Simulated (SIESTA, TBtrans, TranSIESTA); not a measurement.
# Transport through 1,7-heptanediamine between two Ag chains (relaxed at zero bias, lead layers held), part 4 of 5

Aim: the current through 1,7-heptanediamine between two Ag chains (relaxed at zero bias, lead layers held) as the bias grows, with the potential solved under bias. The current runs along the third cell vector; the first and last atoms are layers of the leads.

SIESTA 5.4.2, TranSIESTA 5.4.2 and TBtrans 5.4.2; PBE, numerical atomic orbitals (DZP), PseudoDojo norm-conserving files converted to PSML; Green functions with half-infinite leads (the session's first sound run).

So far, transmission at the Fermi level: 1.3e-5 in steps 5, 7 and 9.

## (10) The open system under bias, case first run, bias 0.4 V

This step: PBE, numerical atomic orbitals (DZP), PseudoDojo norm-conserving files converted to PSML; open system by non-equilibrium Green functions (TranSIESTA 5.4.2).

The bias moves on to 0.4 V from the last converged density.

File DEV.fdf:

```
SystemLabel DEV
NumberOfAtoms 37
NumberOfSpecies 4
%block ChemicalSpeciesLabel
  1 47 Ag
  2 1 H
  3 7 N
  4 6 C
%endblock ChemicalSpeciesLabel
LatticeConstant 1.0 Ang
%block LatticeVectors
  10.647218 0.000000 0.000000
  0.000000 10.994315 0.000000
  0.000000 0.000000 37.383913
%endblock LatticeVectors
AtomicCoordinatesFormat Ang
%block AtomicCoordinatesAndAtomicSpecies
  5.323609 5.497158 1.330000 1
  5.323609 5.497158 3.990000 1
  5.323609 5.497158 6.650000 1
  5.320410 5.506777 9.254992 1
  5.234665 5.755963 11.789864 1
  6.397930 3.915748 12.807697 2
  4.994721 3.689211 13.638579 2
  5.827183 4.302772 13.583955 3
  7.143665 3.256320 14.932972 2
  7.393009 5.031532 14.804358 2
  6.606145 4.238611 14.849039 4
  5.742004 4.429216 16.105274 4
  5.251099 5.434642 16.080317 2
  4.910661 3.676331 16.100843 2
  7.408058 5.003182 17.404606 2
  6.566178 4.263681 17.401042 4
  7.054785 3.254691 17.398871 2
  4.905278 3.673729 18.691955 2
  5.737539 4.424028 18.691956 4
  5.240875 5.427731 18.691957 2
  7.054784 3.254689 19.985041 2
  6.566179 4.263678 19.982871 4
  7.408057 5.003179 19.979309 2
  4.910660 3.676324 21.283069 2
  5.251093 5.434636 21.303595 2
  5.741993 4.429212 21.278640 4
  6.606155 4.238612 22.534879 4
  7.393002 5.031525 22.579552 2
  7.143659 3.256316 22.450942 2
  5.827127 4.302762 23.799932 3
  4.994739 3.689234 23.745337 2
  6.397944 3.915733 24.576235 2
  5.234668 5.755958 25.594051 1
  5.320410 5.506777 28.128923 1
  5.323609 5.497158 30.733913 1
  5.323609 5.497158 33.393913 1
  5.323609 5.497158 36.053913 1
%endblock AtomicCoordinatesAndAtomicSpecies
XC.Functional GGA
XC.Authors PBE
PAO.BasisSize DZP
PAO.EnergyShift 0.01 Ry
PAO.SplitNorm 0.15
Mesh.Cutoff 300 Ry
ElectronicTemperature 300 K
Spin non-polarized
MaxSCFIterations 120
SCF.MustConverge true
SCF.DM.Tolerance 0.002
SCF.H.Tolerance 0.03 eV
TS.SCF.DM.Tolerance 0.0001
TS.SCF.H.Tolerance 3.675e-04 Ry
SCF.Mixer.Method Pulay
SCF.Mixer.Weight 0.1
SCF.Mixer.History 4
WriteMullikenPop 1
%block kgrid.MonkhorstPack
  1 0 0 0.0
  0 1 0 0.0
  0 0 5 0.0
%endblock kgrid.MonkhorstPack
%block TS.Elecs
  Left
  Right
%endblock TS.Elecs
%block TS.Elec.Left
  HS ELEC.TSHS
  DM-init bulk
  chemical-potential Left
  semi-inf-direction -A3
  electrode-position 1
  bulk true
  Eta 0.0001 eV
  Out-of-core true
  tbt.Out-of-core false
%endblock TS.Elec.Left
%block TS.Elec.Right
  HS ELEC.TSHS
  DM-init bulk
  chemical-potential Right
  semi-inf-direction +A3
  electrode-position end -1
  bulk true
  Eta 0.0001 eV
  Out-of-core true
  tbt.Out-of-core false
%endblock TS.Elec.Right
%block TS.ChemPots
  Left
  Right
%endblock TS.ChemPots
%block TS.ChemPot.Left
  mu V/2
  contour.eq
    begin
      C-Left
      T-Left
    end
%endblock TS.ChemPot.Left
%block TS.Contour.C-Left
  part circle
  from -110.0 eV + V/2 to -10 kT + V/2
  points 40
  method g-legendre
%endblock TS.Contour.C-Left
%block TS.Contour.T-Left
  part tail
  from prev to inf
  points 10
  method g-fermi
%endblock TS.Contour.T-Left
%block TS.ChemPot.Right
  mu -V/2
  contour.eq
    begin
      C-Right
      T-Right
    end
%endblock TS.ChemPot.Right
%block TS.Contour.C-Right
  part circle
  from -110.0 eV - V/2 to -10 kT - V/2
  points 40
  method g-legendre
%endblock TS.Contour.C-Right
%block TS.Contour.T-Right
  part tail
  from prev to inf
  points 10
  method g-fermi
%endblock TS.Contour.T-Right
TS.Elecs.Neglect.Principal true
TS.Contours.Eq.Pole 2.5 eV
%block TS.Contours.nEq
  neq
%endblock TS.Contours.nEq
%block TS.Contour.nEq.neq
  part line
  from -|V|/2 - 5 kT to |V|/2 + 5 kT
  delta 0.02 eV
  method mid-rule
%endblock TS.Contour.nEq.neq
SaveElectrostaticPotential true
DM.UseSaveDM true
SolutionMethod transiesta
TS.Voltage 0.4 eV
TS.SCF.dQ.Converge false
TS.Contours.nEq.Eta 0.005 eV
```

Run with:

```bash
$ OMP_NUM_THREADS=1 mpirun -n 4 siesta DEV.fdf > main.scf0.4.out
```

What it wrote:

```text
[...]
initatomlists: Number of atoms, orbitals, and projectors:     37   397   342
siesta: k-grid: Number of k-points = 3
ts: Voltage                                         =    0.4000 Volts
Attempting to read DM, EDM from TSDE file... Succeeded...
InitMesh: MESH = 120 x 120 x 400 = 5760000
[...]
iscf     Eharris(eV)        E_KS(eV)     FreeEng(eV)     dDmax    Ef(eV) dHmax(eV)
[...]
ts-scf:    4   -52541.278155   -52541.279933   -52541.279933  0.000921 -4.113487  0.005782
ts-q:   131.591    56.648     0.314    56.648     0.313 -0.134E+00
[...]
ts-q:   131.591    56.648     0.314    56.648     0.313 -0.134E+00
ts-scf:    7   -52541.280918   -52541.280970   -52541.280970  0.000048 -4.113487  0.000600
[...]
SCF Convergence by DM+H criterion
max |DM_out - DM_in|         :     0.0000481740
max |H_out - H_in|      (eV) :     0.0006002801
     Q(TS) - Q(dev)          :    -0.1338911945
SCF cycle converged after 7 iterations
Total charge                  [Q]  :    245.86611
Excess charge                [dQ]  : -1.33891E-01
siesta:         Total =  -44147.029291
siesta:         Fermi =      -4.113487
dhscf: Vacuum level (max, mean) =    0.239763   -0.584207 eV
Job completed
```

Elapsed: 19 s, on 4 MPI ranks of Arm Neoverse V1, shared host; peak memory 1.5 GiB.

Electrostatic, mean over the points within 1.5 Å of the atoms' projections. Table of potential energy less that at 0 V, bias 0.4 V by z:

z (Å), potential energy less that at 0 V, bias 0.4 V (eV) and a bar from the least value:
```
        0      0.200 ##############################
        1      0.197 ##############################
        2      0.194 ##############################
        3      0.192 #############################
        4      0.189 #############################
        5      0.187 #############################
        6      0.186 #############################
        7      0.186 #############################
        8      0.182 #############################
        9      0.177 ############################
       10      0.177 ############################
       11      0.175 ############################
       12      0.159 ###########################
       13      0.136 #########################
       14      0.112 #######################
       15      0.087 #####################
       16      0.063 ####################
       17      0.039 ##################
       18      0.015 ################
       19     -0.008 ##############
       20     -0.031 #############
       21     -0.055 ###########
       22     -0.079 #########
       23     -0.104 #######
       24     -0.129 #####
       25     -0.152 ####
       26     -0.171 ##
       27     -0.178 ##
       28     -0.177 ##
       29     -0.180 ##
       30     -0.185 #
       31     -0.187 #
       32     -0.187 #
       33     -0.189 #
       34     -0.191 #
       35     -0.194 
       36     -0.197 
       37     -0.200
```

The open region is not held to a fixed charge; it ends 0.13 electron under neutrality, which is much: levels can be shifted.

## (11) Transmission and current under bias, case first run, bias 0.4 V

This step: PBE, numerical atomic orbitals (DZP), PseudoDojo norm-conserving files converted to PSML; open system by non-equilibrium Green functions (TBtrans 5.4.2).

File TBT.fdf:

```
TS.Voltage 0.4 eV
%block TBT.k
  1 0 0 0.0
  0 1 0 0.0
  0 0 1 0.0
%endblock TBT.k
%block TBT.Contour.line
  from -2.0125 eV to 2.0125 eV
  delta 0.025 eV
  method mid-rule
%endblock TBT.Contour.line
TBT.T.Bulk true
TBT.DOS.Gf true
TBT.T.Eig 3
TBT.Elecs.Eta 0.0001 eV
TBT.DOS.A true
TBT.Current.Orb true
%include DEV.fdf
```

Run with:

```bash
$ OMP_NUM_THREADS=1 mpirun -n 4 tbtrans TBT.fdf > main.tbt0.4.out
```

What it wrote:

```text
[set-up: chosen lines alone; mixer, timer, moment and ruler lines and repeats of a warning are left out throughout]
                           *  WELCOME TO TBtrans  *
reinit: Reading from file TBT.fdf
reinit: System Label: DEV
tbt: Number of transport k-points = 1
tbt: Electronic temperature (reference)             =  300.0000 K
tbt: Voltage                                        =    0.4000 Volts
tbt:           >> Electrodes <<
tbt: >> Left
tbt:   Chemical shift                               =    0.200000 eV
tbt:   Electronic temperature                       =  300.000000 K
[...]
tbt:   Electronic temperature                       =  300.000000 K
tbt:   Electrode self-energy imaginary Eta          =  0.1000E-03 eV
ts:              >> TBtrans contour <<
 Left principal cell is perfect!
 Right principal cell is perfect!
Region (31): [A]-device
  [ 4 -- 34 ]
  [ 1 -- 3 ]
  [ 4 -- 5 ]
  [ 35 -- 37 ]
  [ 33 -- 34 ]
Region (5): [TRI] device region
tbt: [memory] sum of electrode and sparse: 2.378 MB
tbt: Estimated file size of DEV.TBT.nc: 24.825 MB
[...]
Currents (ensure entire Fermi function window):
Left -> Right, V [V] / I [A]: 0.400000     V / 0.205837E-09 A
Left -> Right, V [V] / P [W]: 0.400000     V / -.434828E-10 W
```

Wall time 2.1 s (4 MPI ranks); peak memory 0.25 GiB.

One spin; bias 0.4 V; set to 0 where a lead has no channel. Transmission against energy, zero at the mean Fermi level:

| energy (eV) | transmission |
| --- | --- |
| -2.000 | 6.0e-6 |
| -1.900 | 6.6e-6 |
| -1.800 | 8.2e-6 |
| -1.700 | 1.5e-5 |
| -1.675 | 2.1e-5 |
| -1.600 | 0 |
| -1.500 | 0 |
| -1.400 | 0 |
| -1.300 | 7.1e-6 |
| -1.275 | 2.4e-5 |
| -1.200 | 0 |
| -1.100 | 0 |
| -1.000 | 0 |
| -0.900 | 1.5e-5 |
| -0.850 | 3.5e-5 |
| -0.800 | 3.3e-5 |
| -0.700 | 2.7e-5 |
| -0.600 | 2.3e-5 |
| -0.500 | 2.0e-5 |
| -0.400 | 1.8e-5 |
| -0.300 | 1.7e-5 |
| -0.200 | 1.5e-5 |
| -0.100 | 1.4e-5 |
| 0.000 | 1.3e-5 |
| 0.100 | 1.2e-5 |
| 0.200 | 1.1e-5 |
| 0.300 | 1.1e-5 |
| 0.400 | 1.0e-5 |
| 0.500 | 9.6e-6 |
| 0.600 | 9.0e-6 |
| 0.700 | 8.5e-6 |
| 0.800 | 8.1e-6 |
| 0.900 | 7.7e-6 |
| 1.000 | 7.3e-6 |
| 1.100 | 6.9e-6 |
| 1.200 | 6.6e-6 |
| 1.300 | 6.2e-6 |
| 1.400 | 5.9e-6 |
| 1.500 | 5.5e-6 |
| 1.600 | 5.2e-6 |
| 1.700 | 4.9e-6 |
| 1.800 | 4.6e-6 |
| 1.900 | 4.2e-6 |
| 2.000 | 3.9e-6 |

The current is 0.412 nA for both spins, so I/V is 1.3e-5 G0. TBtrans prints one spin, half of that. By hand: Landauer's sum over the window from -0.2 to 0.2 eV: T at five even points is 1.5e-5, 1.4e-5, 1.3e-5, 1.2e-5, 1.1e-5, Simpson's rule gives a mean of 1.3e-5, and I ≈ 77.48 µS × 1.3e-5 × 0.4 V = 0.411 nA, with sharp Fermi edges.

## (12) Transmission and current under bias, case first run, bias 0.7 V

The self-consistent run for this step, of the same form as before, is left out; it ended after 7 cycles with 0.13 electron out of balance.

Changes to TBT.fdf since step 11:

```diff
@@ -1,2 +1,2 @@
-TS.Voltage 0.4 eV
+TS.Voltage 0.7 eV
 %block TBT.k
```

Run with:

```bash
$ OMP_NUM_THREADS=1 mpirun -n 4 tbtrans TBT.fdf > main.tbt0.7.out
```

What it wrote:

```text
[set-up: chosen lines alone; mixer, timer, moment and ruler lines and repeats of a warning are left out throughout]
                           *  WELCOME TO TBtrans  *
reinit: Reading from file TBT.fdf
reinit: System Label: DEV
tbt: Number of transport k-points = 1
tbt: Electronic temperature (reference)             =  300.0000 K
tbt: Voltage                                        =    0.7000 Volts
tbt:           >> Electrodes <<
tbt: >> Left
tbt:   Chemical shift                               =    0.350000 eV
tbt:   Electronic temperature                       =  300.000000 K
[...]
tbt:   Electronic temperature                       =  300.000000 K
tbt:   Electrode self-energy imaginary Eta          =  0.1000E-03 eV
ts:              >> TBtrans contour <<
 Left principal cell is perfect!
 Right principal cell is perfect!
Region (31): [A]-device
  [ 4 -- 34 ]
  [ 1 -- 3 ]
  [ 4 -- 5 ]
  [ 35 -- 37 ]
  [ 33 -- 34 ]
Region (5): [TRI] device region
tbt: [memory] sum of electrode and sparse: 2.378 MB
tbt: Estimated file size of DEV.TBT.nc: 24.825 MB
[...]
Currents (ensure entire Fermi function window):
Left -> Right, V [V] / I [A]: 0.700000     V / 0.362308E-09 A
Left -> Right, V [V] / P [W]: 0.700000     V / -.138154E-09 W
```

Elapsed: 2.1 s, on 4 MPI ranks; peak memory 0.25 GiB.

One spin; bias 0.7 V; set to 0 where a lead has no channel. The transmission by energy, zero at the mean Fermi level:

energy (eV), transmission and a bar:
```
   -2.000    0.00001 ######
   -1.900    0.00001 #########
   -1.825    0.00002 ###################
   -1.800    0.00000 
   -1.700    0.00000 
   -1.600    0.00000 
   -1.500    0.00000 
   -1.400    0.00001 #########
   -1.300    0.00002 ##############
   -1.200    0.00002 ###################
   -1.125    0.00003 ###########################
   -1.100    0.00000 
   -1.000    0.00000 
   -0.900    0.00000 
   -0.800    0.00000 
   -0.725    0.00003 ##############################
   -0.700    0.00003 ##############################
   -0.600    0.00003 #######################
   -0.500    0.00002 ###################
   -0.400    0.00002 ################
   -0.300    0.00002 ##############
   -0.200    0.00002 #############
   -0.100    0.00001 ############
    0.000    0.00001 ###########
    0.100    0.00001 ###########
    0.200    0.00001 ##########
    0.300    0.00001 #########
    0.400    0.00001 #########
    0.500    0.00001 ########
    0.600    0.00001 ########
    0.700    0.00001 #######
    0.800    0.00001 #######
    0.900    0.00001 #######
    1.000    0.00001 ######
    1.100    0.00001 ######
    1.200    0.00001 ######
    1.300    0.00001 #####
    1.400    0.00001 #####
    1.500    0.00001 #####
    1.600    0.00001 ####
    1.700    0.00000 ####
    1.800    0.00000 ####
    1.900    0.00000 ###
    2.000    0.00000 ###
```

The current is 0.725 nA for both spins, so I/V is 1.3e-5 G0. TBtrans prints one spin, half of that.

## (13) Current against voltage, case first run

This step: PBE, numerical atomic orbitals (DZP), PseudoDojo norm-conserving files converted to PSML; open system by non-equilibrium Green functions (SIESTA post-processed).

The currents of all voltages are gathered, beside the estimate that a fixed zero-bias T(E) would give.

Current through one cell, both spins against bias:

| bias (V) | self-consistent (nA) | from the zero-bias transmission (nA) |
| --- | --- | --- |
| 0.000 | 0 | 0 |
| 0.100 | 0.103 | 0.103 |
| 0.200 | 0.206 | 0.206 |
| 0.400 | 0.412 | 0.414 |
| 0.700 | 0.725 | 0.733 |

## (14) The open system under bias, case bias reversed, bias -0.1 V

This step: PBE, numerical atomic orbitals (DZP), PseudoDojo norm-conserving files converted to PSML; open system by non-equilibrium Green functions (TranSIESTA 5.4.2).

The bias is reversed, starting again from a zero-bias density: -0.1 V.

Changes to DEV.fdf since step 10:

```diff
@@ -162,3 +162,3 @@
 SolutionMethod transiesta
-TS.Voltage 0.4 eV
+TS.Voltage -0.1 eV
 TS.SCF.dQ.Converge false
```

Run with:

```bash
$ OMP_NUM_THREADS=1 mpirun -n 4 siesta DEV.fdf > reverse.scf-0.1.out
```

What it wrote:

```text
[...]
initatomlists: Number of atoms, orbitals, and projectors:     37   397   342
siesta: k-grid: Number of k-points = 3
ts: Voltage                                         =   -0.1000 Volts
Attempting to read DM, EDM from TSDE file... Succeeded...
InitMesh: MESH = 120 x 120 x 400 = 5760000
[...]
iscf     Eharris(eV)        E_KS(eV)     FreeEng(eV)     dDmax    Ef(eV) dHmax(eV)
[...]
ts-scf:    4   -52541.280034   -52541.282322   -52541.282322  0.000525 -4.113487  0.002252
ts-q:   131.591    56.648     0.313    56.648     0.314 -0.134E+00
[...]
ts-q:   131.591    56.648     0.313    56.648     0.314 -0.134E+00
ts-scf:    7   -52541.282279   -52541.282206   -52541.282206  0.000011 -4.113487  0.000225
[...]
SCF Convergence by DM+H criterion
max |DM_out - DM_in|         :     0.0000106350
max |H_out - H_in|      (eV) :     0.0002245410
     Q(TS) - Q(dev)          :    -0.1341913996
SCF cycle converged after 7 iterations
Total charge                  [Q]  :    245.86581
Excess charge                [dQ]  : -1.34191E-01
siesta:         Total =  -44147.030527
siesta:         Fermi =      -4.113487
dhscf: Vacuum level (max, mean) =    0.089586   -0.584470 eV
Job completed
```

Run time: 18 s. Hardware: 4 MPI ranks; peak memory 1.5 GiB.

Electrostatic, mean over the points within 1.5 Å of the atoms' projections. Potential energy less that at 0 V, bias -0.1 V against z:

z (Å), potential energy less that at 0 V, bias -0.1 V (eV) and a bar from the least value:
```
        0    -0.0500 
        2    -0.0485 
        4    -0.0472 #
        6    -0.0464 #
        8    -0.0452 #
       10    -0.0445 ##
       12    -0.0405 ###
       14    -0.0288 ######
       16    -0.0163 ##########
       18    -0.0045 ##############
       20     0.0072 #################
       22     0.0191 #####################
       24     0.0315 #########################
       26     0.0422 ############################
       28     0.0441 ############################
       30     0.0464 #############################
       32     0.0469 #############################
       34     0.0478 ##############################
       36     0.0492 ##############################
```

The open region is not held to a fixed charge; it ends 0.13 electron under neutrality, which is much: levels can be shifted.

## (15) Transmission and current under bias, case bias reversed, bias -0.1 V

This step: PBE, numerical atomic orbitals (DZP), PseudoDojo norm-conserving files converted to PSML; open system by non-equilibrium Green functions (TBtrans 5.4.2).

Changes to TBT.fdf since step 12:

```diff
@@ -1,2 +1,2 @@
-TS.Voltage 0.7 eV
+TS.Voltage -0.1 eV
 %block TBT.k
```

Run with:

```bash
$ OMP_NUM_THREADS=1 mpirun -n 4 tbtrans TBT.fdf > reverse.tbt-0.1.out
```

What it wrote:

```text
[set-up: chosen lines alone; mixer, timer, moment and ruler lines and repeats of a warning are left out throughout]
                           *  WELCOME TO TBtrans  *
reinit: Reading from file TBT.fdf
reinit: System Label: DEV
tbt: Number of transport k-points = 1
tbt: Electronic temperature (reference)             =  300.0000 K
tbt: Voltage                                        =   -0.1000 Volts
tbt:           >> Electrodes <<
tbt: >> Left
tbt:   Chemical shift                               =   -0.050000 eV
tbt:   Electronic temperature                       =  300.000000 K
[...]
tbt:   Electronic temperature                       =  300.000000 K
tbt:   Electrode self-energy imaginary Eta          =  0.1000E-03 eV
ts:              >> TBtrans contour <<
 Left principal cell is perfect!
 Right principal cell is perfect!
Region (31): [A]-device
  [ 4 -- 34 ]
  [ 1 -- 3 ]
  [ 4 -- 5 ]
  [ 35 -- 37 ]
  [ 33 -- 34 ]
Region (5): [TRI] device region
tbt: [memory] sum of electrode and sparse: 2.378 MB
tbt: Estimated file size of DEV.TBT.nc: 24.825 MB
[...]
Currents (ensure entire Fermi function window):
Left -> Right, V [V] / I [A]: -.100000     V / -.513880E-10 A
Left -> Right, V [V] / P [W]: -.100000     V / -.245473E-11 W
```

Elapsed: 2 s, on 4 MPI ranks; peak memory 0.26 GiB.

One spin; bias -0.1 V; set to 0 where a lead has no channel. The transmission by energy, zero at the mean Fermi level:

| energy (eV) | transmission |
| --- | --- |
| -2.000 | 5.7e-6 |
| -1.900 | 6.0e-6 |
| -1.800 | 6.6e-6 |
| -1.700 | 8.0e-6 |
| -1.600 | 1.3e-5 |
| -1.525 | 3.0e-5 |
| -1.500 | 0 |
| -1.400 | 0 |
| -1.300 | 0 |
| -1.200 | 0 |
| -1.100 | 0 |
| -1.000 | 3.7e-5 |
| -0.975 | 3.8e-5 |
| -0.900 | 3.5e-5 |
| -0.800 | 2.9e-5 |
| -0.700 | 2.5e-5 |
| -0.600 | 2.2e-5 |
| -0.500 | 2.0e-5 |
| -0.400 | 1.8e-5 |
| -0.300 | 1.7e-5 |
| -0.200 | 1.5e-5 |
| -0.100 | 1.4e-5 |
| 0.000 | 1.3e-5 |
| 0.100 | 1.2e-5 |
| 0.200 | 1.2e-5 |
| 0.300 | 1.1e-5 |
| 0.400 | 1.0e-5 |
| 0.500 | 9.6e-6 |
| 0.600 | 9.0e-6 |
| 0.700 | 8.5e-6 |
| 0.800 | 8.1e-6 |
| 0.900 | 7.7e-6 |
| 1.000 | 7.3e-6 |
| 1.100 | 6.9e-6 |
| 1.200 | 6.6e-6 |
| 1.300 | 6.3e-6 |
| 1.400 | 5.9e-6 |
| 1.500 | 5.6e-6 |
| 1.600 | 5.3e-6 |
| 1.700 | 5.0e-6 |
| 1.800 | 4.7e-6 |
| 1.900 | 4.3e-6 |
| 2.000 | 4.0e-6 |

The current is -0.103 nA for both spins, so I/V is 1.3e-5 G0. TBtrans prints one spin, half of that. By hand: Landauer's sum over the window from -0.05 to 0.05 eV: T at five even points is 1.4e-5, 1.3e-5, 1.3e-5, 1.3e-5, 1.3e-5, Simpson's rule gives a mean of 1.3e-5, and I ≈ 77.48 µS × 1.3e-5 × -0.1 V = -0.103 nA, with sharp Fermi edges.

(Continued in part 5 of 5.)

[Logs are printed without paths, hosts, clocks, repeated set-up lines and the standing remarks that a program may print on its own settings, such as how far it seeks lower states.]

[Hosts, paths, dates, database ids (printed as entryN), source tags and the programs' standing remarks are cut or masked in the printed files.]

[The hand estimate by Mott's formula is printed only where it lies within 25 % of the full integral.]
